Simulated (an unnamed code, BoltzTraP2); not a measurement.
**Strain and the band edges of LuAsN2 (invented, started as alpha-NaFeO2)**

Wanted: volume and shear deformation potentials of LuAsN2 (invented, started as alpha-NaFeO2), with elastic constants from the same runs. The cell was relaxed beforehand at this level; its volume lies 12.2 % over that of the starting entry.

Main program and level: unnamed code; DFT PBE, scalar-relativistic, plane waves, PAW.

### 1. The starting structure

Symmetry: R-3m, No. 166, trigonal system. Conventional cell: a = 3.335 Å, b = 3.335 Å, c = 16.245 Å, α = 90.00°, β = 90.00°, γ = 120.00°. Nearest to As lie 6 N at 2.37 Å. Nearest to Lu lie 6 N at 2.34 Å. N has 3 Lu at 2.34 Å and 3 As at 2.37 Å nearest. Farther neighbours and most contacts between anions are not listed.

### 2. Tight relaxation

The runs that follow take small differences, which need a base closer to rest than an ordinary relaxation gives.

File input.yaml:

```yaml
crystal:
  lattice:
    - [1.6674192502, 0.9626847804, 5.4150999798]
    - [-1.6674192502, 0.9626847804, 5.4150999798]
    - [0.0, -1.9253700785, 5.4150998877]
  atoms:
    - { symbol: As, position: [1.0, 0.0, 0.0] }
    - { symbol: Lu, position: [0.5, 0.5, 0.5] }
    - { symbol: "N", position: [0.2480720125, 0.2480720125, 0.2480720125] }
    - { symbol: "N", position: [0.7519279875, 0.7519279875, 0.7519279875] }
kpoints:
  mp_grid: { grid: [12, 12, 12] }
hamiltonian:
  xc: pbe
scf:
  occupations: { method: gaussian, width: 0.01 }
output:
  forces: true
  stress: true
  eigenvalues: true
  write_density: true
  write_potential: true
  elf: true
  volumetric_format: npy
relax:
  adjacent_minimum: "off"
  f_tol: 0.001
  max_steps: 60
  cell: { stress_tol: 0.01 }
```

Started as:

```console
dft run input.yaml --threads 2 --pin off --max-ram 5120MiB --backend cpu --events-out ev --progress --plain --runs-dir out
```

Numbers of over 12 decimals in the logs are rounded to 6 here.

Log:

```text
[...]
cell:  # Å, volume = 52.1539 Å³
    - [1.667419, 0.962685, 5.415100]
    - [-1.667419, 0.962685, 5.415100]
    - [0.0, -1.925370, 5.415100]
  atoms:
    - { symbol: As, position: [1.0, 5.551115123125783e-17, 5.551115123125783e-17] }
    - { symbol: Lu, position: [0.5, 0.5, 0.500000] }
    - { symbol: N, position: [0.2480720125, 0.2480720125, 0.2480720125] }
    - { symbol: N, position: [0.751928, 0.751928, 0.751928] }
[key lines of the parts left out:]
SCF converged after 7 iterations
Free energy (F): -20357.848182 eV
Fermi energy:    15.273730 eV
P = ⅓ Tr σ = -0.0010 GPa (-0.010 kbar)
```

The job ended after 22 s (2 threads of Arm Neoverse V2, shared host; peak memory 0.54 GiB; 44 s of CPU time).

Little changed from the start: no atom moved by 0.005 Å and no cell edge by 0.1 %.

Numbers from this step:

* free energy: -20357.8482 eV
* pressure: -0.001001 GPa
* energy per atom: -5089.4620 eV
* volume per atom: 13.04 Å³
* VBM k: -0.5, -0.5, -0.5
* CBM k: -0.5, -0.5, -0.5
* gap on the ground-state mesh: 0.2125 eV
* direct gap on the ground-state mesh: 0.2125 eV

### 3. Curvature at the band edges

The curvature is taken from levels at small steps around each extremum, in 13 directions and at two step lengths.

File input.yaml:

```yaml
crystal:
  lattice:
    - [1.6674192502, 0.9626847803, 5.4150999798]
    - [-1.6674192502, 0.9626847803, 5.4150999798]
    - [0.0, -1.9253700785, 5.4150998877]
  atoms:
    - { symbol: As, position: [1.0, 0.0, 0.0] }
    - { symbol: Lu, position: [0.5, 0.5, 0.5] }
    - { symbol: "N", position: [0.2480720125, 0.2480720125, 0.2480720125] }
    - { symbol: "N", position: [0.7519279875, 0.7519279875, 0.7519279875] }
kpoints:
  mp_grid: { grid: [12, 12, 12] }
hamiltonian:
  xc: pbe
scf:
  occupations: { method: gaussian, width: 0.01 }
  n_extra_bands: 10
output:
  eigenvalues: true
  eigenstates:
    kpoints:
      - [-0.5, -0.5, -0.5]
      - [-0.497876976, -0.502123024, -0.5]
      - [-0.498774272, -0.498774272, -0.502451457]
      - [-0.493105281, -0.493105281, -0.493105281]
      - [-0.497632074, -0.500634484, -0.501733442]
      - [-0.499365516, -0.502367926, -0.498266558]
      - [-0.493623492, -0.496625902, -0.495124697]
      - [-0.503374098, -0.506376508, -0.504875303]
      [... 151 more points cut here ...]
checkpoint:
  read: start.run
  write: ck
  compress: false
  write_wavefunctions: false
  write_every: 100000
```

Log:

```text
Warning: checkpoint.read: basis.xc_grid differs: saved 2, current 1 (points along each axis for each point of the dense box; where the key is left out runs that use forces, runs that use the stress, dielectric runs by a finite field, finite-displacement phonons, runs of phonons.displacement_patterns under a GGA or a meta-GGA, phonons by method: dfpt, dielectric runs by the response, runs on support functions, runs on [...]
[...]
--- Band table (eV; the first three rows and the last of 189) ---
  k-point 0: bands = [... 21 lower, 12.4808, 13.1358, 13.3164, 13.3164, 16.4444, 18.0365, 18.0365, 18.8878, ... 6 higher]
  k-point 1: bands = [... 21 lower, 12.0222, 13.2520, 13.3083, 13.9450, 16.4081, 17.5387, 17.9917, 18.8103, ... 6 higher]
  k-point 2: bands = [... 21 lower, 11.7596, 13.1671, 13.3279, 14.1004, 16.7906, 17.1449, 17.9371, 18.5338, ... 6 higher]
  k-point 188: bands = [... 21 lower, 11.8030, 13.6591, 13.6591, 15.1675, 15.3800, 16.9959, 16.9959, 19.2200, ... 6 higher]
[key lines of the parts left out:]
SCF converged after 6 iterations
Free energy (F): -20357.848175 eV
Fermi energy:    15.273731 eV
```

The job ended after 13 s (2 threads; peak memory 0.52 GiB).

Numbers from this step:

| Property | Result |
| --- | --- |
| gap | 0.2125 eV |
| least direct gap at the extrema | 0.2125 eV |

Principal masses from central differences at 0.008 and 0.03 1/Å; none where several bands meet, where no mass tensor could be fitted or where the gap at the point is too small for a parabola. Band extrema:

| band | point | k1 | k2 | k3 | valleys in the zone | degeneracy | E - E_VBM (eV) | direct gap there (eV) | m1 (m_e) | m2 (m_e) | m3 (m_e) | DOS mass of one valley (m_e) | conductivity mass (m_e) | non-parabolicity (1/eV) |
| --- | --- | --- | --- | --- | --- | --- | --- | --- | --- | --- | --- | --- | --- | --- |
| conduction | T | -0.5 | -0.5 | -0.5 | 1 | 1 | 0.2125 | 0.2125 | 0.0869 | 0.136 | 0.136 | 0.117 | 0.115 | 3 |
| conduction | F | 0 | -0.5 | -0.5 | 3 | 1 | 0.8777 | 3.752 | 0.241 | 0.381 | 1.34 | 0.498 | 0.399 | - |
| valence | T | -0.5 | -0.5 | -0.5 | 1 | 1 | 0 | 0.2125 | 0.0804 | 0.167 | 0.167 | 0.131 | 0.123 | 3.3 |

The refined gap is 0.212 eV, within a few meV of the value on the ground-state mesh. Spin–orbit coupling is left out, and with these heavy atoms it can move the edges and change the masses.

### 4. Strained cell: uniform, +0.5 %

Uniform scaling of the cell gives the volume potentials and the stiffness against it.

The cell differs from the one that the last finished run ended in (a 5.747 → 5.776 Å, b 5.747 → 5.776 Å, c 5.747 → 5.776 Å).

File input.yaml:

```yaml
crystal:
  lattice:
    - [1.6757563465, 0.9674982042, 5.4421754797]
    - [-1.6757563465, 0.9674982042, 5.4421754797]
    - [0.0, -1.9349969289, 5.4421753872]
  atoms:
    - { symbol: As, position: [1.0, 0.0, 0.0] }
    - { symbol: Lu, position: [0.5, 0.5, 0.5] }
    - { symbol: "N", position: [0.2480720125, 0.2480720125, 0.2480720125] }
    - { symbol: "N", position: [0.7519279875, 0.7519279875, 0.7519279875] }
kpoints:
  mp_grid: { grid: [9, 9, 9] }
hamiltonian:
  xc: pbe
scf:
  occupations: { method: gaussian, width: 0.01 }
  n_extra_bands: 7
output:
  forces: true
  stress: true
  eigenvalues: true
  eigenstates:
    kpoints:
      - [0.5, 0.5, 0.5]
      - [0.0, 0.5, 0.5]
      - [0.5, 0.0, 0.5]
      - [0.5, 0.5, 0.0]
      - [0.5, 0.5, 0.5]
  write_potential: true
  volumetric_format: npy
relax:
  adjacent_minimum: "off"
  f_tol: 0.002
  max_steps: 30
```

Log:

```text
[...]
--- Relaxed structure (3 steps of the walk, 3 accepted, 0 SCFs on fresh bases) ---
  F+E_penalty+E_count = -20357.84282587 eV   max|allowed force component| = 1.064e-5 eV/Å
  atoms:
    - { symbol: As, position: [1.0, 0.0, 0.0] }
    - { symbol: Lu, position: [0.500000, 0.500000, 0.5] }
    - { symbol: N, position: [0.247902, 0.247902, 0.247902] }
    - { symbol: N, position: [0.752098, 0.752098, 0.752098] }
[key lines of the parts left out:]
SCF converged after 6 iterations
Free energy (F): -20357.842826 eV
Fermi energy:    14.945527 eV
P = ⅓ Tr σ = -2.3552 GPa (-23.552 kbar)
```

It took 14 s on 2 threads; peak memory 0.43 GiB; 28 s of CPU time.

Hardly anything moved in the relaxation; the energy changed by under 0.2 meV an atom.

From the run's Fermi level; bands 1 to 25 are filled. Levels at the listed points:

| k1 | k2 | k3 | band 23 (eV) | band 24 (eV) | band 25 (eV) | band 26 (eV) | band 27 (eV) | band 28 (eV) |
| --- | --- | --- | --- | --- | --- | --- | --- | --- |
| 0.5 | 0.5 | 0.5 | -1.542 | -1.542 | -0.091 | 0.1056 | 1.732 | 1.732 |
| 0 | 0.5 | 0.5 | -3.144 | -3.04 | -2.95 | 0.8696 | 1.722 | 3.364 |
| 0.5 | 0 | 0.5 | -3.144 | -3.04 | -2.95 | 0.8696 | 1.722 | 3.364 |
| 0.5 | 0.5 | 0 | -3.144 | -3.04 | -2.95 | 0.8696 | 1.722 | 3.364 |
| 0.5 | 0.5 | 0.5 | -1.542 | -1.542 | -0.091 | 0.1056 | 1.732 | 1.732 |

The pressure is -2.36 GPa.

### 5. Strained cell: uniform, -0.5 %

The same strain reversed: the difference of the two runs gives the linear term.

The cell differs from the one that the last finished run ended in (a 5.776 → 5.718 Å, b 5.776 → 5.718 Å, c 5.776 → 5.718 Å).

Changes to input.yaml since step 4:

```diff
@@ -2,5 +2,5 @@
   lattice:
-    - [1.6757563465, 0.9674982042, 5.4421754797]
-    - [-1.6757563465, 0.9674982042, 5.4421754797]
-    - [0.0, -1.9349969289, 5.4421753872]
+    - [1.659082154, 0.9578713564, 5.3880244799]
+    - [-1.659082154, 0.9578713564, 5.3880244799]
+    - [0.0, -1.9157432282, 5.3880243883]
   atoms:
```

Log:

```text
[...]
Crystal: 4 atoms, lattice volume = 51.375 Å³
Basis set: ecut = 420 eV, 1033 PW (Γ), FFT grids on a1−a2, a2, −a2+a3, exchange–correlation on 48×80×48 points (8 copies of the dense FFT grid, shifted against one another)
Bands: 32, of which v1, the nominal top of the filled ones, is band 25 counted from 1 (24 counted from 0)
Symmetry: 12 space group operations
[...]
--- Relaxed structure (3 steps of the walk, 3 accepted, 0 SCFs on fresh bases) ---
  F+E_penalty+E_count = -20357.84259187 eV   max|allowed force component| = 6.789e-6 eV/Å
  atoms:
    - { symbol: As, position: [1.0, -1.1102230246251565e-16, 0.0] }
    - { symbol: Lu, position: [0.500000, 0.500000, 0.5] }
    - { symbol: N, position: [0.248230, 0.248230, 0.248230] }
    - { symbol: N, position: [0.751770, 0.751770, 0.751770] }
[key lines of the parts left out:]
SCF converged after 6 iterations
Free energy (F): -20357.842592 eV
Fermi energy:    15.593064 eV
P = ⅓ Tr σ = 2.5203 GPa (25.203 kbar)
```

Run time: 14 s. Hardware: 2 threads; peak memory 0.43 GiB; 27 s of CPU time.

No atom moved by 0.005 Å in the relaxation.

From the run's Fermi level; bands 1 to 25 are filled. Levels at the listed points:

| k1 | k2 | k3 | band 23 (eV) | band 24 (eV) | band 25 (eV) | band 26 (eV) | band 27 (eV) | band 28 (eV) |
| --- | --- | --- | --- | --- | --- | --- | --- | --- |
| 0.5 | 0.5 | 0.5 | -1.674 | -1.674 | -0.1062 | 0.1217 | 1.726 | 1.726 |
| 0 | 0.5 | 0.5 | -3.344 | -3.239 | -2.995 | 0.6863 | 1.764 | 3.468 |
| 0.5 | 0 | 0.5 | -3.344 | -3.239 | -2.995 | 0.6863 | 1.764 | 3.468 |
| 0.5 | 0.5 | 0 | -3.344 | -3.239 | -2.995 | 0.6863 | 1.764 | 3.468 |
| 0.5 | 0.5 | 0.5 | -1.674 | -1.674 | -0.1062 | 0.1217 | 1.726 | 1.726 |

The pressure is 2.52 GPa.

### 6. Strained cell: along x, +0.5 %

A stretch along x gives the potentials and stresses for that axis.

Changes to input.yaml since step 5:

```diff
@@ -2,5 +2,5 @@
   lattice:
-    - [1.659082154, 0.9578713564, 5.3880244799]
-    - [-1.659082154, 0.9578713564, 5.3880244799]
-    - [0.0, -1.9157432282, 5.3880243883]
+    - [1.6757563465, 0.9626847803, 5.4150999798]
+    - [-1.6757563465, 0.9626847803, 5.4150999798]
+    - [0.0, -1.9253700785, 5.4150998877]
   atoms:
```

Log:

```text
[...]
Crystal: 4 atoms, lattice volume = 52.415 Å³
Basis set: ecut = 420 eV, 1033 PW (Γ), FFT grids on a1−a2, a2, −a2+a3, exchange–correlation on 48×80×48 points (8 copies of the dense FFT grid, shifted against one another)
Bands: 32, of which v1, the nominal top of the filled ones, is band 25 counted from 1 (24 counted from 0)
Symmetry: 4 space group operations
[...]
--- Relaxed structure (3 steps of the walk, 3 accepted, 0 SCFs on fresh bases) ---
  F+E_penalty+E_count = -20357.84751523 eV   max|allowed force component| = 1.256e-3 eV/Å
  atoms:
    - { symbol: As, position: [1.0, 0.0, -5.551115123125783e-17] }
    - { symbol: Lu, position: [0.5, 0.5, 0.5] }
    - { symbol: N, position: [0.247774, 0.247774, 0.248425] }
    - { symbol: N, position: [0.752226, 0.752226, 0.751575] }
[key lines of the parts left out:]
SCF converged after 6 iterations
Free energy (F): -20357.847515 eV
Fermi energy:    15.146841 eV
P = ⅓ Tr σ = -0.7784 GPa (-7.784 kbar)
```

It took 32 s on 2 threads; peak memory 0.55 GiB; 63 s of CPU time.

No atom moved by 0.005 Å in the relaxation.

From the run's Fermi level; bands 1 to 25 are filled. Levels at the listed points:

| k1 | k2 | k3 | band 23 (eV) | band 24 (eV) | band 25 (eV) | band 26 (eV) | band 27 (eV) | band 28 (eV) |
| --- | --- | --- | --- | --- | --- | --- | --- | --- |
| 0.5 | 0.5 | 0.5 | -1.589 | -1.569 | -0.089 | 0.1036 | 1.705 | 1.749 |
| 0 | 0.5 | 0.5 | -3.192 | -3.074 | -2.944 | 0.8269 | 1.756 | 3.421 |
| 0.5 | 0 | 0.5 | -3.192 | -3.074 | -2.944 | 0.8269 | 1.756 | 3.421 |
| 0.5 | 0.5 | 0 | -3.223 | -3.096 | -2.95 | 0.8145 | 1.73 | 3.386 |
| 0.5 | 0.5 | 0.5 | -1.589 | -1.569 | -0.089 | 0.1036 | 1.705 | 1.749 |

### 7. Strained cell: along x, -0.5 %

The opposite sign, so that central differences cancel the even orders.

Changes to input.yaml since step 6:

```diff
@@ -2,4 +2,4 @@
   lattice:
-    - [1.6757563465, 0.9626847803, 5.4150999798]
-    - [-1.6757563465, 0.9626847803, 5.4150999798]
+    - [1.659082154, 0.9626847803, 5.4150999798]
+    - [-1.659082154, 0.9626847803, 5.4150999798]
     - [0.0, -1.9253700785, 5.4150998877]
```

Log:

```text
[...]
Crystal: 4 atoms, lattice volume = 51.893 Å³
Basis set: ecut = 420 eV, 1033 PW (Γ), FFT grids on a1−a2, a2, −a2+a3, exchange–correlation on 48×80×48 points (8 copies of the dense FFT grid, shifted against one another)
Bands: 32, of which v1, the nominal top of the filled ones, is band 25 counted from 1 (24 counted from 0)
Symmetry: 4 space group operations
[...]
--- Relaxed structure (3 steps of the walk, 3 accepted, 0 SCFs on fresh bases) ---
  F+E_penalty+E_count = -20357.84742869 eV   max|allowed force component| = 1.065e-3 eV/Å
  atoms:
    - { symbol: As, position: [1.0, 5.551115123125783e-17, -5.551115123125783e-17] }
    - { symbol: Lu, position: [0.5, 0.5, 0.5] }
    - { symbol: N, position: [0.248366, 0.248366, 0.247701] }
    - { symbol: N, position: [0.751634, 0.751634, 0.752299] }
[key lines of the parts left out:]
SCF converged after 6 iterations
Free energy (F): -20357.847429 eV
Fermi energy:    15.385218 eV
P = ⅓ Tr σ = 0.7982 GPa (7.982 kbar)
```

Wall time 33 s (2 threads); peak memory 0.55 GiB; 65 s of CPU time.

Hardly anything moved in the relaxation; the energy changed by under 0.2 meV an atom.

From the run's Fermi level; bands 1 to 25 are filled. Levels at the listed points:

| k1 | k2 | k3 | band 23 (eV) | band 24 (eV) | band 25 (eV) | band 26 (eV) | band 27 (eV) | band 28 (eV) |
| --- | --- | --- | --- | --- | --- | --- | --- | --- |
| 0.5 | 0.5 | 0.5 | -1.645 | -1.623 | -0.1077 | 0.1227 | 1.714 | 1.757 |
| 0 | 0.5 | 0.5 | -3.295 | -3.198 | -3.003 | 0.7324 | 1.731 | 3.409 |
| 0.5 | 0 | 0.5 | -3.295 | -3.198 | -3.003 | 0.7324 | 1.731 | 3.409 |
| 0.5 | 0.5 | 0 | -3.261 | -3.183 | -2.992 | 0.7455 | 1.758 | 3.447 |
| 0.5 | 0.5 | 0.5 | -1.645 | -1.623 | -0.1077 | 0.1227 | 1.714 | 1.757 |

### 8. Strained cell: along z, +0.5 %

A stretch along z gives the potentials and stresses for that axis.

Changes to input.yaml since step 7:

```diff
@@ -2,5 +2,5 @@
   lattice:
-    - [1.659082154, 0.9626847803, 5.4150999798]
-    - [-1.659082154, 0.9626847803, 5.4150999798]
-    - [0.0, -1.9253700785, 5.4150998877]
+    - [1.6674192502, 0.9626847803, 5.4421754797]
+    - [-1.6674192502, 0.9626847803, 5.4421754797]
+    - [0.0, -1.9253700785, 5.4421753872]
   atoms:
```

Log:

```text
[...]
Crystal: 4 atoms, lattice volume = 52.415 Å³
Basis set: ecut = 420 eV, 1033 PW (Γ), FFT grids on a1−a2, a2, −a2+a3, exchange–correlation on 48×80×48 points (8 copies of the dense FFT grid, shifted against one another)
Bands: 32, of which v1, the nominal top of the filled ones, is band 25 counted from 1 (24 counted from 0)
Symmetry: 12 space group operations
[...]
--- Relaxed structure (2 steps of the walk, 2 accepted, 0 SCFs on fresh bases) ---
  F+E_penalty+E_count = -20357.84732205 eV   max|allowed force component| = 1.803e-3 eV/Å
  atoms:
    - { symbol: As, position: [1.0, 5.551115123125783e-17, 0.0] }
    - { symbol: Lu, position: [0.500000, 0.500000, 0.5] }
    - { symbol: N, position: [0.248043, 0.248043, 0.248043] }
    - { symbol: N, position: [0.751957, 0.751957, 0.751957] }
[key lines of the parts left out:]
SCF converged after 6 iterations
Free energy (F): -20357.847322 eV
Fermi energy:    15.180909 eV
P = ⅓ Tr σ = -0.8470 GPa (-8.470 kbar)
```

Wall time 11 s (2 threads); peak memory 0.43 GiB.

From the run's Fermi level; bands 1 to 25 are filled. Levels at the listed points:

| k1 | k2 | k3 | band 23 (eV) | band 24 (eV) | band 25 (eV) | band 26 (eV) | band 27 (eV) | band 28 (eV) |
| --- | --- | --- | --- | --- | --- | --- | --- | --- |
| 0.5 | 0.5 | 0.5 | -1.596 | -1.596 | -0.1098 | 0.1252 | 1.74 | 1.74 |
| 0 | 0.5 | 0.5 | -3.224 | -3.149 | -3.005 | 0.7857 | 1.713 | 3.374 |
| 0.5 | 0 | 0.5 | -3.224 | -3.149 | -3.005 | 0.7857 | 1.713 | 3.374 |
| 0.5 | 0.5 | 0 | -3.224 | -3.149 | -3.005 | 0.7857 | 1.713 | 3.374 |
| 0.5 | 0.5 | 0.5 | -1.596 | -1.596 | -0.1098 | 0.1252 | 1.74 | 1.74 |

(Part 1 of 2 ends here.)

[Launcher and loader lines and one remark on files are left out of these logs.]

[Logs are printed without paths, hosts, clocks, repeated set-up lines and the standing remarks that a program may print on its own settings, such as how far it seeks lower states.]

[Hosts, paths, dates, database ids (printed as entryN), source tags and the programs' standing remarks are cut or masked in the printed files.]
